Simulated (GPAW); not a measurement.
# A Fe chain with an O atom bridging one bond: relaxation, then transmission at several levels

How well does a Fe chain with an O atom bridging one bond conduct once its atoms have relaxed, and how much do cheaper levels lose?

Method: GPAW LCAO, PAW setups; relaxation of the junction within the symmetry of its start, lead ends held, in the first sound run; inputs show where later runs differ, in GPAW 26.7.0.

### Step 1. Set-up

The cell holds 13 atoms: 12 Fe and 1 O. Cell: a = 9.000 Å, b = 9.000 Å, c = 27.320 Å, α = 90.0°, β = 90.0°, γ = 90.0°. Regions: left lead, 6 atoms (6 Fe); channel, 1 atom (1 O); right lead, 6 atoms (6 Fe). Vacuum lies along a and b. The structure is stacked along c, and the current runs across the ab planes.

### Step 2. Relaxation

Transmission follows bond lengths closely, so the atoms between the held lead ends are relaxed first, within whatever symmetry the start has.

Input file run.py:

```python
import json
from ase import Atoms
from ase.constraints import FixAtoms
from ase.optimize import BFGS
from gpaw import GPAW, FermiDirac

device = Atoms(
    ['Fe', 'Fe', 'Fe', 'Fe', 'Fe', 'Fe', 'O', 'Fe', 'Fe', 'Fe', 'Fe', 'Fe', 'Fe'],
    positions=[
        [4.50000, 4.50000, 1.13000],
        [4.50000, 4.50000, 3.39000],
        [4.50000, 4.50000, 5.65000],
        [4.50000, 4.50000, 7.91000],
        [4.50000, 4.50000, 10.17000],
        [4.50000, 4.50000, 12.43000],
        [5.51560, 4.50000, 13.66000],
        [4.50000, 4.50000, 14.89000],
        [4.50000, 4.50000, 17.15000],
        [4.50000, 4.50000, 19.41000],
        [4.50000, 4.50000, 21.67000],
        [4.50000, 4.50000, 23.93000],
        [4.50000, 4.50000, 26.19000]],
    cell=[[9.0, 0.0, 0.0], [0.0, 9.0, 0.0], [0.0, 0.0, 27.32]],
    pbc=True,
    magmoms=[3.0, 3.0, 3.0, 3.0, 3.0, 3.0, 0.0, 3.0, 3.0, 3.0, 3.0, 3.0, 3.0])

device.set_constraint(FixAtoms([0, 1, 2, 3, 4, 8, 9, 10, 11, 12]))
device.calc = GPAW(mode='lcao', basis='dzp', xc='PBE', h=0.18,
                   kpts={'size': (1, 1, 3), 'gamma': True},
                   symmetry={'tolerance': 1e-3, 'extra_ids': [1, 1, 1, 1, 1, 0, 0, 0, 1, 1, 1, 1, 1]},
                   occupations=FermiDirac(0.1), maxiter=250,
                   mixer=dict(beta=0.05, nmaxold=8, weight=100.0),
                   convergence=dict(density=0.0001), txt='relax.txt')
path = []
opt = BFGS(device, maxstep=0.15)
opt.attach(lambda: path.append((device.get_potential_energy(), device.positions.tolist(), device.get_forces().tolist())))
relaxed = bool(opt.run(fmax=0.05, steps=50))
json.dump(dict(relaxed=relaxed, path=path, positions=device.positions.tolist(), moments=device.get_magnetic_moments().tolist(),
               forces=device.get_forces(apply_constraint=False).tolist()), open('result.json', 'w'))
```

Started as:

```bash
OMP_NUM_THREADS=1 OPENBLAS_NUM_THREADS=1 python run.py
```

Output:

```text
Step          Energy          fmax
BFGS:    0      -63.863866        9.290016
BFGS:    1      -65.102761        0.653042
BFGS:    2      -65.115686        0.484019
BFGS:    3      -65.147707        0.535157
BFGS:    4      -65.157312        0.440630
BFGS:    5      -65.169403        0.166301
BFGS:    6      -65.170463        0.019922
```

Run time: 23 min. Hardware: 1 thread of Arm Neoverse V1, shared host; peak memory 1.5 GiB.

Relaxation path:

```
step  energy less that of the first step (eV)  largest force (eV/Å)
   1                                   0.0000                9.2900
   2                                  -1.2346                0.6530
   3                                  -1.2472                0.4840
   4                                  -1.2769                0.5352
   5                                  -1.2852                0.4406
   6                                  -1.2954                0.1663
   7                                  -1.2964                0.0199
```

The atoms that moved most (Å):

```
atom      dx     dy      dz  length
  O7   0.202  0.000   0.000   0.202
 Fe6  -0.121  0.000   0.008   0.121
 Fe8  -0.121  0.000  -0.008   0.121
```

Final coordinates:

```cif
data_structure
_symmetry_space_group_name_H-M 'P 1'
_symmetry_Int_Tables_number 1
_cell_length_a 9.0000
_cell_length_b 9.0000
_cell_length_c 27.3200
_cell_angle_alpha 90.000
_cell_angle_beta 90.000
_cell_angle_gamma 90.000
_cell_volume 2212.92
loop_
_atom_site_label
_atom_site_type_symbol
_atom_site_fract_x
_atom_site_fract_y
_atom_site_fract_z
_atom_site_occupancy
Fe1 Fe 0.50000 0.50000 0.04136 1
Fe2 Fe 0.50000 0.50000 0.12408 1
Fe3 Fe 0.50000 0.50000 0.20681 1
Fe4 Fe 0.50000 0.50000 0.28953 1
Fe5 Fe 0.50000 0.50000 0.37225 1
Fe6 Fe 0.48653 0.50000 0.45525 1
O7 O 0.63528 0.50000 0.50000 1
Fe8 Fe 0.48653 0.50000 0.54475 1
Fe9 Fe 0.50000 0.50000 0.62775 1
Fe10 Fe 0.50000 0.50000 0.71047 1
Fe11 Fe 0.50000 0.50000 0.79319 1
Fe12 Fe 0.50000 0.50000 0.87592 1
Fe13 Fe 0.50000 0.50000 0.95864 1
```

This step gave:

```
sum of the site moments : 36.78 μB
```

Site moment by atom:

```
atom  site moment (μB)
 Fe1              3.10
 Fe2              3.10
 Fe3              3.10
 Fe4              3.11
 Fe5              3.06
 Fe6              2.87
  O7              0.12
 Fe8              2.87
 Fe9              3.06
Fe10              3.11
Fe11              3.10
Fe12              3.10
Fe13              3.10
```

The relaxation lowered the energy of the cell by 1.30 eV (energies extrapolated to zero smearing; the optimiser's log prints free energies). The largest force left on a free atom is 0.020 eV/Å.

### Step 3. GPAW, dzp

The script solves lead and junction separately, takes H and S in the orbital basis, and joins semi-infinite leads through their self-energies; the dzp basis is the working standard.

This step: GPAW LCAO, PAW setups; Landauer transmission from Green's functions with principal layers (ASE), zero bias (GPAW 26.7.0).

Input file run.py:

```python
import json
import numpy as np
from ase import Atoms
from ase.transport.calculators import TransportCalculator
from gpaw import GPAW, FermiDirac
from gpaw.lcao.tools import get_lcao_hamiltonian
from scipy.linalg import eigh

# The junction with lead layers at both ends, along the third cell vector
device = Atoms(
    ['Fe', 'Fe', 'Fe', 'Fe', 'Fe', 'Fe', 'O', 'Fe', 'Fe', 'Fe', 'Fe', 'Fe', 'Fe'],
    positions=[
        [4.50000, 4.50000, 1.13000],
        [4.50000, 4.50000, 3.39000],
        [4.50000, 4.50000, 5.65000],
        [4.50000, 4.50000, 7.91000],
        [4.50000, 4.50000, 10.17000],
        [4.37877, 4.50000, 12.43755],
        [5.71750, 4.50000, 13.66000],
        [4.37877, 4.50000, 14.88245],
        [4.50000, 4.50000, 17.15000],
        [4.50000, 4.50000, 19.41000],
        [4.50000, 4.50000, 21.67000],
        [4.50000, 4.50000, 23.93000],
        [4.50000, 4.50000, 26.19000]],
    cell=[[9.0, 0.0, 0.0], [0.0, 9.0, 0.0], [0.0, 0.0, 27.32]],
    pbc=True,
    magmoms=[3.0, 3.0, 3.0, 3.0, 3.0, 3.0, 0.0, 3.0, 3.0, 3.0, 3.0, 3.0, 3.0])

# One principal layer of the lead: the first 3 atoms of the device
lead = Atoms(
    ['Fe', 'Fe', 'Fe'],
    positions=[
        [4.50000, 4.50000, 1.13000],
        [4.50000, 4.50000, 3.39000],
        [4.50000, 4.50000, 5.65000]],
    cell=[[9.0, 0.0, 0.0], [0.0, 9.0, 0.0], [0.0, 0.0, 6.78]],
    pbc=True,
    magmoms=[3.0, 3.0, 3.0])

settings = dict(mode='lcao', basis='dzp', xc='PBE', h=0.18,
                occupations=FermiDirac(0.1), maxiter=250,
                mixer=dict(beta=0.05, nmaxold=8, weight=100.0),
                convergence=dict(density=0.0001))
energies = np.arange(-2, 2 + 1e-9, 0.025)
eta = 0.0001
n1, n2 = 1, 1
# k and -k transmit alike, so half of the mesh across the current serves
mesh = [(i, j) for i in range(n1) for j in range(n2) if (i, j) <= (-i % n1, -j % n2)]
weights = np.array([1 if (i, j) == (-i % n1, -j % n2) else 2 for i, j in mesh]) / (n1 * n2)


def ground_state(atoms, size, txt):
    atoms.calc = GPAW(kpts={'size': size, 'gamma': True}, symmetry={'tolerance': 1e-3}, txt=txt, **settings)
    atoms.get_potential_energy()
    return atoms.calc.get_fermi_level()


def blocks(atoms, fermi, points, nz, cells):
    """H - E_F S and S between cell 0 and the cells above it, at each point across the current."""
    kz = np.arange(nz) / nz
    calc = atoms.calc.fixed_density(kpts=[(*k, z) for k in points for z in kz], symmetry='off', txt=None)
    H, S = get_lcao_hamiltonian(calc)
    H = (H - fermi * S).reshape(len(H), len(points), nz, *S.shape[1:])
    S = S.reshape(H.shape[1:])
    phases = [np.exp(-2j * np.pi * kz * R) / nz for R in cells]
    return [(np.einsum('skzij,z->ksij', H, p), np.einsum('kzij,z->kij', S, p)) for p in phases]


def pair(a, b):
    return np.block([[a, b], [b.T.conj(), a]])


def count_channels(h, s, cells, nk=240):
    """Half the number of times that the lead's bands cross each energy, unfolded to its shortest repeat."""
    b = len(h) // cells
    bands = []
    for k in (np.arange(nk + 1) + 0.5) / nk:
        hk, sk = h[:b, :b].copy(), s[:b, :b].copy()
        for R in range(1, cells):
            phase, block = np.exp(2j * np.pi * k * R), slice(R * b, (R + 1) * b)
            hk += h[:b, block] * phase + (h[:b, block] * phase).T.conj()
            sk += s[:b, block] * phase + (s[:b, block] * phase).T.conj()
        w, u = eigh(sk)
        x = u[:, w > 1e-5] / w[w > 1e-5]**0.5  # drop near-dependent combinations
        bands.append(np.r_[eigh(x.T.conj() @ hk @ x, eigvals_only=True), [1e9] * (w <= 1e-5).sum()])
    below = np.array(bands)[:, :, None] < energies
    return (below[1:] != below[:-1]).sum((0, 1)) / 2


fermi_lead = ground_state(lead, (1, 1, 17), 'lead.txt')
fermi_device = ground_state(device, (1, 1, 3), 'device.txt')
T, channels, eigen, tail, misfit, shifts = [], [], [], 0.0, 0.0, []
for first in range(0, len(mesh), 328):
    points = [(i / n1, j / n2) for i, j in mesh[first:first + 328]]
    (H0k, S0k), (H1k, S1k), (H2k, _) = blocks(lead, fermi_lead, points, 5, range(3))
    [(Hk, Sk)] = blocks(device, fermi_device, points, 2, [0])
    tail = max(tail, abs(H2k).max())
    for H0, S0, H1, S1, H, S in zip(H0k, S0k, H1k, S1k, Hk, Sk):
        n = len(S0)
        # Shift the lead onto the potential of the device's first layer
        shift = ((H[:, 0, 0] - H0[:, 0, 0]) / S0[0, 0]).real.mean()
        shifts.append(shift)
        misfit = max(misfit, abs(H[:, :n, :n] - H0 - shift * S0).max())
        Tk, Ck, Ek = [], [], []
        for s in range(len(H)):
            t = s % len(H0)  # a lead without moments serves both spins
            h1, s1 = pair(H0[t] + shift * S0, H1[t] + shift * S1), pair(S0, S1)
            leads = dict(h1=h1, s1=s1, energies=energies, eta=eta, eta1=eta, eta2=eta)
            calc = TransportCalculator(h=H[s], s=S, eigenchannels=3, **leads)
            Tk.append(calc.get_transmission())
            Ek.append(np.sort(calc.eigenchannels_ne, axis=0)[::-1])
            Ck.append(count_channels(h1, s1, 6))
        T.append(Tk)
        channels.append(Ck)
        eigen.append(Ek)
T, channels = np.array(T), np.array(channels)
mean, open_channels = np.einsum('kse,k->se', T, weights), np.einsum('kse,k->se', channels, weights)

print(f'basis functions: device {len(S)}, principal layer {n}')
print(f'Fermi level: lead {fermi_lead:.4f} eV, device {fermi_device:.4f} eV; lead shifted by {np.mean(shifts):.4f} eV')
print(f'largest coupling past the next layer {tail:.2e} eV, largest misfit of the first layer {misfit:.3f} eV')
print('  E-E_F (eV)   ' + 'T up        T down      channels up  channels down')
for e, t, c in zip(energies, mean.T, open_channels.T):
    print(f'{e:10.3f}  ', *[f'{x:11.4e}' for x in t], *[f'{x:9.4f}' for x in c])

kT = 8.617333e-5 * 300
fine = np.linspace(energies[0], energies[-1], 4001)
both = np.exp(np.interp(fine, energies, np.log(np.maximum(mean.sum(0) * 2 / len(mean), 1e-30))))
fermi = lambda mu: 1 / (1 + np.exp(np.clip((fine - mu) / kT, -200, 200)))
slope = fermi(0) * (1 - fermi(0)) / kT
G = np.trapezoid(both * slope, fine) / 2
seebeck = -np.trapezoid(both * slope * fine, fine) / (2 * G * 300) * 1e6
print(f'conductance at 300 K: {G:.5g} G0 a cell; thermopower {seebeck:.4g} uV/K')
bias = [0.1, 0.2, 0.5, 1.0, 1.5, 2.0]
current = [38.74 * np.trapezoid(both * (fermi(V / 2) - fermi(-V / 2)), fine) for V in bias]
for V, I in zip(bias, current):
    print(f'current from the zero-bias T(E) at {V} V: {I:.5g} uA')
zero = abs(energies).argmin()
json.dump(dict(energies=energies.tolist(), T=mean.tolist(), channels=open_channels.tolist(), G=G, seebeck=seebeck,
               bias=bias, current=current, tail=tail, misfit=misfit, shift=np.mean(shifts), n_device=len(S), n_lead=n,
               fermi=[fermi_lead, fermi_device], energy=device.get_potential_energy(),
               moments=device.get_magnetic_moments().tolist(), mesh=mesh, weights=weights.tolist(),
               T_k=T[:, :, zero].tolist(), eigen=np.array(eigen[0]).tolist()), open('result.json', 'w'))
```

Output:

```text
basis functions: device 193, principal layer 45
Fermi level: lead -1.7343 eV, device -1.8454 eV; lead shifted by 0.0077 eV
largest coupling past the next layer 5.77e-05 eV, largest misfit of the first layer 0.125 eV
  E-E_F (eV)   T up        T down      [channel counts left out]
    -2.000    2.9139e+00  6.2378e-01
    -1.975    2.9138e+00  6.4512e-01
    -1.950    2.9120e+00  6.6619e-01
    -1.925    2.9084e+00  6.8694e-01
    -1.900    2.9031e+00  7.0733e-01
    -1.875    2.8955e+00  7.2731e-01
    -1.850    2.8859e+00  7.4683e-01
    -1.825    2.8743e+00  7.6587e-01
    -1.800    2.8607e+00  7.8438e-01
    -1.775    2.8448e+00  8.0233e-01
    -1.750    2.8272e+00  8.1970e-01
    -1.725    2.8076e+00  8.3644e-01
    -1.700    2.7862e+00  8.5254e-01
    -1.675    2.7632e+00  8.6796e-01
    -1.650    2.7387e+00  8.8270e-01
    -1.625    2.7129e+00  8.9673e-01
[...]
1.825    3.0554e-01  9.9838e-01
     1.850    3.1734e-01  9.8298e-01
     1.875    3.2924e-01  9.6186e-01
     1.900    3.4122e-01  9.2615e-01
     1.925    3.5327e-01  8.4587e-01
     1.950    3.6537e-01  8.2610e-01
     1.975    3.7749e-01  8.1644e-01
     2.000    3.8963e-01  8.1498e-01
conductance at 300 K: 1.7931 G0 a cell; thermopower 1.275 uV/K
current from the zero-bias T(E) at 0.1 V: 13.969 uA
current from the zero-bias T(E) at 0.2 V: 28.388 uA
current from the zero-bias T(E) at 0.5 V: 73.911 uA
current from the zero-bias T(E) at 1.0 V: 147.51 uA
current from the zero-bias T(E) at 1.5 V: 207.41 uA
current from the zero-bias T(E) at 2.0 V: 257.59 uA
```

Wall time 6.3 min (1 thread); peak memory 1.6 GiB.

Numbers from this step:

```
conductance                                    : 1.793 G₀
largest coupling past the next principal layer : 5.77e-5 eV
largest misfit of the first principal layer    : 0.1249 eV
shift that aligns the lead                     : 0.007676 eV
basis functions of the junction                : 193
basis functions of a principal layer           : 45
transmission at the Fermi level, spin up       : 0.8182
transmission at the Fermi level, spin down     : 2.834
```

Each spin. Table of transmission, zone mean by energy, zero at the Fermi level:

```
energy (eV)  T, spin up  T, spin down
     -2.000        2.91         0.624
     -1.900        2.90         0.707
     -1.800        2.86         0.784
     -1.700        2.79         0.853
     -1.600        2.69         0.910
     -1.500        2.57         0.955
     -1.400        2.45         0.987
     -1.300        2.30         0.998
     -1.200        2.01          1.04
     -1.100       0.934          1.11
     -1.000       0.918          1.18
     -0.900       0.915          1.37
     -0.800       0.917          1.58
     -0.700       0.923          1.81
     -0.600       0.934          2.05
     -0.500       0.941          2.28
     -0.400       0.973          2.50
     -0.300       0.993          2.67
     -0.225       0.999          2.76
     -0.200       0.997          2.78
     -0.100       0.952          2.82
      0.000       0.818          2.83
      0.100       0.603          3.28
      0.200       0.383          3.94
      0.275       0.257          4.16
      0.300       0.224          4.12
      0.400       0.132          3.88
      0.500      0.0829          3.78
      0.600      0.0587          3.52
      0.700      0.0481          2.86
      0.800      0.0454          2.81
      0.900      0.0484          2.81
      1.000      0.0561          2.73
      1.100      0.0685          2.58
      1.200      0.0858          2.32
      1.300       0.108          1.97
      1.400       0.136          1.62
      1.500       0.169          1.39
      1.600       0.207          1.14
      1.700       0.249          1.05
      1.800       0.294          1.01
      1.900       0.341         0.926
      2.000       0.390         0.815
```

Not self-consistent under bias; the bias window is split evenly. Current through one cell, from the zero-bias transmission against bias:

```
bias (V)  current through one cell, from the zero-bias transmission (μA)
   0.100                                                            14.0
   0.200                                                            28.4
   0.500                                                            73.9
   1.000                                                             148
   1.500                                                             207
   2.000                                                             258
```

Transmission of the three most open eigenchannels against energy, zero at the Fermi level:

```
energy (eV)  channel 1 up  channel 2 up  channel 3 up  channel 1 down  channel 2 down  channel 3 down
     -2.000         0.996         0.967         0.673           0.624               0               0
     -1.800         0.997         0.968         0.686           0.784               0               0
     -1.600         0.991         0.963         0.595           0.910               0               0
     -1.400         0.995         0.962         0.425           0.987               0               0
     -1.200         0.962         0.941         0.103           0.977          0.0444          0.0165
     -1.000         0.918       4.6e-11       5.8e-12           0.978           0.103          0.0914
     -0.800         0.917             0             0           0.989           0.225           0.209
     -0.600         0.934             0             0           0.995           0.443           0.434
     -0.400         0.973             0             0           0.995           0.672           0.665
     -0.200         0.997             0             0           0.987           0.856           0.799
      0.000         0.818             0             0           0.975           0.901           0.868
      0.200         0.383             0             0           0.966           0.935           0.705
      0.400         0.132             0             0           0.970           0.801           0.737
      0.600        0.0587             0             0           0.967           0.939           0.812
      0.800        0.0454             0             0           0.978           0.905           0.899
      1.000        0.0561             0             0           0.983           0.963           0.786
      1.200        0.0858             0             0           0.990           0.674           0.647
      1.400         0.136             0             0           0.988           0.480           0.148
      1.600         0.207             0             0           0.965           0.169         0.00208
      1.800         0.294             0             0           0.955          0.0313          0.0247
      2.000         0.390             0             0           0.815         9.8e-12         6.5e-12
```

Couplings past the next layer reach 5.8e-5 eV, small enough to drop; the matrix elements of the cell's first layer differ from the bulk lead's by up to 0.12 eV. That layer keeps its own values in the calculation, and only beyond it is the lead taken as perfect. The Fermi levels of lead and junction count from different zeros of potential, one for each periodic cell; with both set to zero, the small remaining shift is what aligns them. By hand: G = 1.793 × 77.48 μS = 139 μS, a resistance of 7.20 kΩ; at 0.1 V a linear junction would pass 13.9 μA, and the integral over the bias window gives 14.0 μA.

(Part 1 of 3 ends here.)

[Logs are printed without paths, hosts, clocks, repeated set-up lines and the standing remarks that a program may print on its own settings, such as how far it seeks lower states.]

[Hosts, paths, dates, database ids (printed as entryN), source tags and the programs' standing remarks are cut or masked in the printed files.]
